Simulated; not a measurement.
# Localised basis functions on fluorite-type CaF2, an end member of the CaF2–CdF2 series (96 atoms), part 2 of 2

Wanted: errors and times of a linear-scaling basis for fluorite-type CaF2, an end member of the CaF2–CdF2 series (96 atoms). A setting counts as converged where the r.m.s. difference of forces stays under 1 % of the r.m.s. force.

Kohn-Sham DFT, PBE, PAW (set soft_2), plane waves.

The cell: 32 Ca and 64 F. Only the Γ point is sampled, in a cell whose shortest periodic width is 11 Å.

So far. Step 3 (Support functions low): Forces differ from the reference by 0.52 meV/Å r.m.s., 0.069 % of their size, well within a tolerance of 1 %; the energy by -5.2 meV/atom. Step 4 (Support functions medium): Forces differ from the reference by 0.51 meV/Å r.m.s., 0.067 % of their size, well within a tolerance of 1 %; the energy by -5.2 meV/atom.

**6. Support functions medium, radius 3.24 Å**

Level of this step: Kohn-Sham DFT, PBE, PAW (set soft_2), localised support functions (medium).

The radius confines each support function; a larger one gives more freedom and more work per atom.

input.yaml

```yaml
crystal:
  lattice:
    - [10.926, 0.0, 0.0]
    - [0.0, 10.926, 0.0]
    - [0.0, 0.0, 10.926]
  atoms:
    [... the 96 atom lines of step 2 ...]
kpoints:
  mp_grid: { grid: [1, 1, 1] }
hamiltonian:
  xc: pbe
scf:
  occupations: { method: fermi_dirac, width: 0.025 }
  eigensolver: { kind: { support_functions: { accuracy: medium, radius: 3.24 } } }
  max_iter: 150
output:
  forces: true
  eigenvalues: true
```

Command:

```
dft run input.yaml --threads 8 --pin off --max-ram 15872MiB --backend cpu --events-out ev --progress --plain --runs-dir out
```

Numbers of over 12 decimals in the logs are rounded to 6 here.

Log:

```text
Warning: scf.eigensolver.kind.support_functions: disabling space-group detection — the functions' gradient is summed over unrotated k-points, so no spatial operation reduces the k-mesh or symmetrises the density; time reversal is kept, so that k and −k are solved as one point where they differ and the mesh holds both, and exact exchange and, on two spinor components, a DFT+U term hold to it where the run has them: [...]
Warning: basis.ecutwfc = 631 eV, auto-derived: no grid that the accuracy of the support functions lays serves the files at the lower one that their records recommend; a deck with other species or settings can derive another value
settings of this run that can trade accuracy for cost: scf.eigensolver.kind.support_functions [...]
Engine: dft, x86_64-unknown-linux-gnu
Pseudopotentials: kind: paw
Pseudopotential: Ca, paw, valence charge 10, recommended cutoff 420 eV (normal), Ca.paw
Pseudopotential: F, paw, valence charge 7, recommended cutoff 420 eV (normal), F.paw
[... 5 lines on functional and potentials left out ...]
Error: SCF: the radius of support functions is under 3.50 Å, the least for these sites at the functions' level (scf.eigensolver.kind.support_functions.accuracy). Use scf.eigensolver.kind: auto, or type scf.eigensolver.kind.support_functions.radius at least as long, [...]
```

Run time: 2.4 s. Hardware: 8 threads of Intel Xeon Platinum 8488C (Sapphire Rapids), shared host; peak memory 0.37 GiB.

The program refuses radii under 3.50 Å for these atoms at this level.

**7. Support functions medium, radius 3.46 Å**

The radius confines each support function; a larger one gives more freedom and more work per atom.

input.yaml, the sections that differ from step 6:

```yaml
scf:
  occupations: { method: fermi_dirac, width: 0.025 }
  eigensolver: { kind: { support_functions: { accuracy: medium, radius: 3.46 } } }
  max_iter: 150
# crystal, kpoints, hamiltonian, output: as in step 6
```

Log:

```text
Warning: scf.eigensolver.kind.support_functions: disabling space-group detection — the functions' gradient is summed over unrotated k-points, so no spatial operation reduces the k-mesh or symmetrises the density; time reversal is kept, so that k and −k are solved as one point where they differ and the mesh holds both, and exact exchange and, on two spinor components, a DFT+U term hold to it where the run has them: [...]
Warning: basis.ecutwfc = 631 eV, auto-derived: no grid that the accuracy of the support functions lays serves the files at the lower one that their records recommend; a deck with other species or settings can derive another value
settings of this run that can trade accuracy for cost: scf.eigensolver.kind.support_functions [...]
Engine: dft, x86_64-unknown-linux-gnu
Pseudopotentials: kind: paw
Pseudopotential: Ca, paw, valence charge 10, recommended cutoff 420 eV (normal), Ca.paw
Pseudopotential: F, paw, valence charge 7, recommended cutoff 420 eV (normal), F.paw
[... 5 lines on functional and potentials left out ...]
Error: SCF: the radius of support functions is under 3.50 Å, the least for these sites at the functions' level (scf.eigensolver.kind.support_functions.accuracy). Use scf.eigensolver.kind: auto, or type scf.eigensolver.kind.support_functions.radius at least as long, [...]
```

Elapsed: 2.2 s, on 8 threads; peak memory 0.37 GiB.

The program refuses radii under 3.50 Å for these atoms at this level.

**8. Another setting: scf.occupations.method = "cold" and scf.occupations.width = 0.001**

Changed here: scf.occupations.method = "cold" and scf.occupations.width = 0.001.

This step: Kohn-Sham DFT, PBE, PAW (set soft_2), plane waves.

input.yaml, the sections that differ from step 7:

```yaml
scf:
  occupations: { method: cold, width: 0.001 }
output:
  forces: true
  stress: true
  populations: true
  dos:
    method: { smearing: { sigma: 0.1 } }
    de: 0.1
    projected: { site_lists: { Ca: [Ca], F: [F] } }
  eigenvalues: true
# crystal, kpoints, hamiltonian: as in step 7
```

Log:

```text
[...]
Crystal: 96 atoms, lattice volume = 1304.318 Å³
Basis set: ecut = 420 eV, 25533 PW (Γ), exchange–correlation on 150×150×150 points (8 copies of the dense FFT grid, shifted against one another)
Bands: 480, of which v1, the nominal top of the filled ones, is band 384 counted from 1 (383 counted from 0)
Symmetry: 1 space group operations
[...]
k-points: 1
[...]
SCF iter   1: F=—  HF=-110066.094338 eV  |F-HF|=—  |Δ(HF+E_count)|=         —  Δρ=9.06e-4  dr2=1.01e-2  ethr=1.77e-3  ⟨swp⟩=7.0  Hψ=2046  notcnv=0  defer=80
[...]
SCF iter   7: F=—  HF=-110066.103640 eV  |F-HF|=—  |Δ(HF+E_count)|=   2.92e-8  S|Δr|=    0.00e0  Δρ=3.08e-6  dr2=1.06e-7  ethr=3.66e-10  ⟨swp⟩=2.0  Hψ=741  notcnv=0  defer=89
SCF iter   8: F=-110066.103640 eV  HF=-110066.103640 eV  |F-HF|=1.13e-8  |Δ(HF+E_count)|=   1.54e-7  S|Δr|=    0.00e0  Δρ=1.49e-6  dr2=2.03e-8  ethr=1.30e-11  ⟨swp⟩=15.0  Hψ=2757  notcnv=0
SCF 1 converged in 8 iterations: F = -110066.103640 eV  dr2 = 2.03e-8
[...]
SCF converged after 8 iterations
[...]
Free energy (F): -110066.103640 eV
[...]
Internal energy: -110066.103640 eV  (E = F + TS)
E sigma→0 (E₀):  -110066.103640 eV
Fermi energy:    7.230617 eV
Step filling:    the computed levels leave a gap of 6.3429 eV = 6342.9 smearing widths at the electron count; against every level under it full and every level over it empty, smearing changes F+E_penalty+E_count by +0.00e0 meV and its σ→0 estimate by +0.00e0 meV
[...]
Σ components = -110066.103640   (vs F -110066.103640, Δ=0.00e0)
--- Forces (eV/Å), atoms counted from 1 ---
  atom   1  Ca     0.15026480    -0.17315166     0.51325033
  atom   2  F     -0.05781671     0.56777821     0.21763357
  atom   3  F      0.55139949    -0.00339548     0.53304832
  atom   4  Ca     0.84967238     0.78541529     0.40748309
[...]
atom  96  F     -0.36643547     0.24780245     0.02101082
  max |Σ_I F_I| component: 3.02e-5 eV/Å
--- Stress (GPa, compression-positive) ---
        4.903624       0.256875      -0.182251
        0.256875       4.845009      -0.628697
       -0.182251      -0.628697       4.621298
  P = ⅓ Tr σ = 4.7900 GPa (47.900 kbar)
--- Band table (eV) ---
[...]
--- Löwdin populations: 96 sites ---
  site symbol       q [e]
     0     Ca      8.2566
     1      F      7.7670
     2      F      7.7672
[...]
95      F      7.7675
  spilling = 0.008792 (of n_electrons = 768.000000)
```

Elapsed: 10 s, on 8 threads; peak memory 2 GiB; 70 s of CPU time.

Forces differ from the reference by 0.007 meV/Å r.m.s., 0.001 % of their size, well within a tolerance of 1 %.

Runs without a result: support functions medium, radius 2.95 Å (error); support functions medium, radius 3.24 Å (error); support functions medium, radius 3.46 Å (error).

**9. The ladder side by side**

Differences are against the plane-wave reference (Kohn-Sham DFT, PBE, PAW (set soft_2), plane waves), whose r.m.s. force component is 0.761 eV/Å. Energies are set beside the reference only for runs with its functional, potentials and electron count. Times are for 8 threads of Intel Xeon Platinum 8488C (Sapphire Rapids), shared host. The reference's time includes Bader charges, the DOS, the stress and grids, which some other runs skip.

```csv
run,"Δ force, r.m.s. (meV/Å)",share of r.m.s. force (%),Δ energy (meV/atom),Δ pressure (GPa),Δ gap (eV),cycles,time,host memory (GiB)
reference,-,-,-,-,-,8,69 s,2
support functions low,0.522,0.0686,-5.15,-,-0.0019,11,53 s,5.3
support functions medium,0.509,0.0668,-5.15,-,-0.0014,12,72 s,5.4
scf.occupations.method = "cold" and scf.occupations.width = 0.001,0.007,0.001,0,-1.0e-4,1.0e-4,8,10 s,2
```

**10. What the reference run shows**

With the settings judged, the reference run is read for its physics.

Length of the force by element:

```csv
element,coordination,atoms,mean length of the force (eV/Å),spread,least,most
Ca,all,32,1.36,0.638,0.562,3.94
F,all,64,1.04,0.622,0.143,3.68
```

Löwdin charges by element (they lack the spilled electrons, 0.070 e an atom on average):

```csv
element,coordination,atoms,mean charge (e),spread,least,most
Ca,all,32,1.74,0.0018,1.74,1.75
F,all,64,-0.766,0.002,-0.770,-0.758
```

Bader charges by element:

```csv
element,coordination,atoms,mean Bader charge (e),spread,least,most
Ca,all,32,1.66,0.009,1.63,1.67
F,all,64,-0.828,0.0065,-0.84,-0.806
```

Density of states as counts of states in windows of 1 eV (from the Fermi level), total and the larger projections:

```csv
from (eV),to (eV),total,F p
-10,-7,0.0,0.0
-7,-6,59.2,56.0
-6,-5,146.5,140.1
-5,-4,123.2,119.9
-4,-3,55.1,54.2
-3,3,0.0,0.0
3,4,7.0,0.2
4,5,44.2,1.4
```

The curve was stored every 0.100 eV, coarse against its broadening of 0.08 eV, so these counts are rough.

Between -26 and -10 eV lie 320 more states.

The stored curve holds about 704 of the 768 electrons; the rest, give or take the few that broadening carries across the Fermi level, lie in deeper levels below its range.

The levels nearest the highest filled one (over half full), pooled over k-points and spins:

```csv
level less the highest filled one (eV),occupation
-0.369,2
-0.333,2
-0.276,2
-0.232,2
-0.123,2
0,2
6.34,0
6.99,0
7.06,0
7.17,0
7.21,0
7.29,0
```

Electrostatic potential energy in the ac plane at fractional y = 0.115, with atoms of F within 0.2 Å of it. With pseudopotentials it is smooth inside the atoms' cores, unlike the true potential.

Ten even steps from '0' (-36 eV) to '9' (10 eV), each cell a mean:
```
9999999999999988899999999999999
9983259999744799998679999976899
9950028999400399982017999710289
9983259999621699982016999821389
9999999889988999998679999988999
9999998888999999999999989999999
9999998888999999999999999999999
9996479999755899984259999975799
9961028998200599960018999710179
9982149999411799984259999821389
8999899999988999999999999998999
8899999999999998899999999999998
8899999999999999999999999999998
9974489999987999997689999845899
9820059999720399960039999300499
9951279999710289971039999511699
9998999999976899998789999988999
9999999889999999999999989999999
9999999889989999999999989999999
9986689998312899996469999953699
9940049998101799971017999710179
9951159999746999983138999831489
9998899999999998999899999998999
9999999999999988899999989999999
```
Columns run along a (10.9 Å; values clipped at the 3rd and 97th percentile), rows up along c (10.9 Å). Atoms in or near the plane, at fractional coordinates: F at (0.12, 0.12), F at (0.36, 0.15), F at (0.39, 0.36), F at (0.11, 0.38), F at (0.13, 0.63), F at (0.37, 0.62), F at (0.38, 0.88), F at (0.13, 0.89), F at (0.62, 0.13), F at (0.88, 0.13), F at (0.86, 0.38), F at (0.61, 0.37), F at (0.62, 0.64), F at (0.88, 0.62) and more.

Valence density in the ac plane at fractional y = 0.115, with atoms of F within 0.2 Å of it. It is the smooth field of the valence electrons, not physical close to the nuclei.

Ten even steps from '0' (0 e/Å³) to '9' (11 e/Å³), each cell a mean:
```
0000000000000000000000000000000
0003410000022000000110000011000
0017930000288200003751000147300
0002310000144100003751000035200
0000000000000000000100000000000
0000000000000000000000000000000
0000000000000000000000000000000
0001210000121000002320000012100
0015840000387100016940000048400
0003520000264100002310000036300
0000000000000000000000000000000
0000000000000000000000000000000
0000000000000000000000000000000
0012200000001000001100000022000
0039710000146300016730000287200
0025410000147300015730000154100
0000000000011000000100000000000
0000000000000000000000000000000
0000000000000000000000000000000
0001100000253000001210000012100
0027720000495100005951000159400
0015610000121000003530000024200
0000000000000000000000000000000
0000000000000000000000000000000
```
Columns run along a (10.9 Å), rows up along c (10.9 Å). Atoms in or near the plane, at fractional coordinates: F at (0.12, 0.12), F at (0.36, 0.15), F at (0.39, 0.36), F at (0.11, 0.38), F at (0.13, 0.63), F at (0.37, 0.62), F at (0.38, 0.88), F at (0.13, 0.89), F at (0.62, 0.13), F at (0.88, 0.13), F at (0.86, 0.38), F at (0.61, 0.37), F at (0.62, 0.64), F at (0.88, 0.62) and more.

Mean Löwdin charges: Ca +1.74, F -0.77 e (they miss 0.88 % of the electrons, so they add up to more than the cell's charge). Mean Bader charges: Ca +1.66, F -0.83 e.

**11. Structure statistics**

These statistics describe the geometry on which the runs were made.

Density 3.18 g/cm³, 13.59 Å³ an atom.

g(r), total and by pair (bins of 0.1 Å):

```csv
r (Å),total,F-F,F-Ca,Ca-Ca
1.85,0.00,0.00,0.00,0.00
1.95,0.06,0.00,0.14,0.00
2.05,0.16,0.00,0.35,0.00
2.15,0.83,0.00,1.86,0.00
2.25,2.43,0.00,5.46,0.00
2.35,3.05,0.18,6.69,0.00
2.45,2.90,0.67,5.86,0.00
2.55,1.56,1.63,1.88,0.00
2.65,1.85,3.29,0.88,0.00
2.75,1.73,3.75,0.13,0.00
2.85,0.97,2.19,0.00,0.00
2.95,0.44,1.00,0.00,0.00
3.05,0.17,0.39,0.00,0.00
3.15,0.00,0.00,0.00,0.00
3.25,0.00,0.00,0.00,0.00
3.35,0.00,0.00,0.00,0.00
3.45,0.02,0.04,0.00,0.00
3.55,0.18,0.40,0.00,0.00
3.65,0.77,1.25,0.00,1.97
3.75,2.08,2.99,0.00,6.75
3.85,2.34,3.25,0.00,8.04
3.95,2.02,2.96,0.00,6.39
4.05,1.10,1.79,0.00,2.73
4.15,0.21,0.39,0.03,0.23
4.25,0.21,0.00,0.47,0.00
4.35,1.00,0.03,2.22,0.00
4.45,2.40,0.13,5.26,0.00
4.55,2.85,0.76,5.66,0.00
4.65,2.43,1.52,3.95,0.00
4.75,1.23,1.73,1.04,0.00
4.85,0.67,1.19,0.33,0.00
4.95,0.15,0.31,0.02,0.00
5.05,0.05,0.12,0.00,0.00
5.15,0.07,0.12,0.00,0.15
5.25,0.21,0.40,0.00,0.29
5.35,0.40,0.51,0.00,1.55
5.45,0.71,1.07,0.02,2.05
5.55,0.54,0.71,0.02,1.98
5.65,0.27,0.30,0.22,0.32
5.75,0.59,0.26,1.03,0.18
5.85,1.29,0.61,2.29,0.00
5.95,2.32,1.63,3.59,0.00
6.05,2.31,2.66,2.54,0.00
6.15,1.81,2.96,1.10,0.00
```

Bonds by pair of elements; cutoffs follow the first minimum of g(r), held within bounds set by covalent radii, and pairs that aren't listed don't count as bonded:

```csv
pair A-B,cutoff (Å),bonds,mean length (Å),spread (Å),shortest (Å),B about A,A about B
F-Ca,3.08,256,2.37,0.13,1.94,4,8
```

How many atoms have how many bonded neighbours:

```csv
element,mean,4,8
Ca,8,0,32
F,4,64,0
```

First main peaks of g(r), for some of the pairs, lie near 2.73 Å (F-F), 2.36 Å (F-Ca) and 3.87 Å (Ca-Ca). By these cutoffs all Ca atoms have 8 and all F atoms have 4 bonded neighbours.

A closer look about Ca28, which bears the longest force: 9 atoms, nearest first, numbered in the order of the input, with positions taken from that point.

```csv
atom,x,y,z,distance (Å),bonds,Löwdin charge (e),Fx,Fy,Fz (eV/Å)
Ca28,0.00,0.00,0.00,0.00,8,1.75,-2.66,1.78,-2.30
F36,1.15,-1.02,1.18,1.94,4,-0.76,1.88,-2.57,1.84
F29,1.24,1.44,1.06,2.17,4,-0.77,0.29,0.76,0.70
F80,-1.50,-1.17,1.30,2.30,4,-0.76,0.74,-0.96,-0.54
F26,1.36,-1.26,-1.49,2.38,4,-0.77,-0.69,0.47,-0.28
F75,-1.57,1.31,1.26,2.40,4,-0.77,1.33,1.39,-0.96
F78,-1.56,-1.30,-1.40,2.47,4,-0.77,0.41,0.00,-0.56
F33,1.25,1.61,-1.61,2.60,4,-0.77,0.31,-0.72,-0.03
F83,-1.47,1.49,-1.64,2.66,4,-0.77,-0.51,-0.08,0.43
```

The column of bonds counts only the pairs F-Ca within 3.08 Å; other neighbours, such as metal atoms beside each other in a compound, aren't counted, and periodic images can show an atom twice.

**12. What came out**

```yaml
free_energy_per_atom: -1146.5219 eV/atom
density: 3.181 g/cm³
pressure: 4.79 GPa
r_m_s_force_component: 0.7614 eV/Å
spacing_of_highest_filled_and_lowest_empty_level: 6.343 eV
wall_time_of_the_4_dft_runs: 3.4 min
```

Against plane waves at 420 eV, the forces differ by 0.51 meV/Å (0.067 %) with support functions medium. Differences between support functions and plane waves include what basis error the plane-wave run still has.

Between filled and empty levels lie 6.34 eV at Γ alone; the mesh holds the band edges only if they fold onto it, so the gap at this level can be narrower or closed, while semilocal functionals tend to narrow gaps against experiment. By these cutoffs all Ca atoms have 8 and all F atoms have 4 bonded neighbours.

What to keep in mind: The geometry was built by rule, was displaced at random and isn't relaxed at this level: its force components are 0.76 eV/Å r.m.s. The pressure of 4.8 GPa belongs to a cell and atoms that aren't relaxed at this level.

[Logs are printed without paths, hosts, clocks, repeated set-up lines and the standing remarks that a program may print on its own settings, such as how far it seeks lower states.]

[Hosts, paths, dates, database ids (printed as entryN), source tags and the programs' standing remarks are cut or masked in the printed files.]
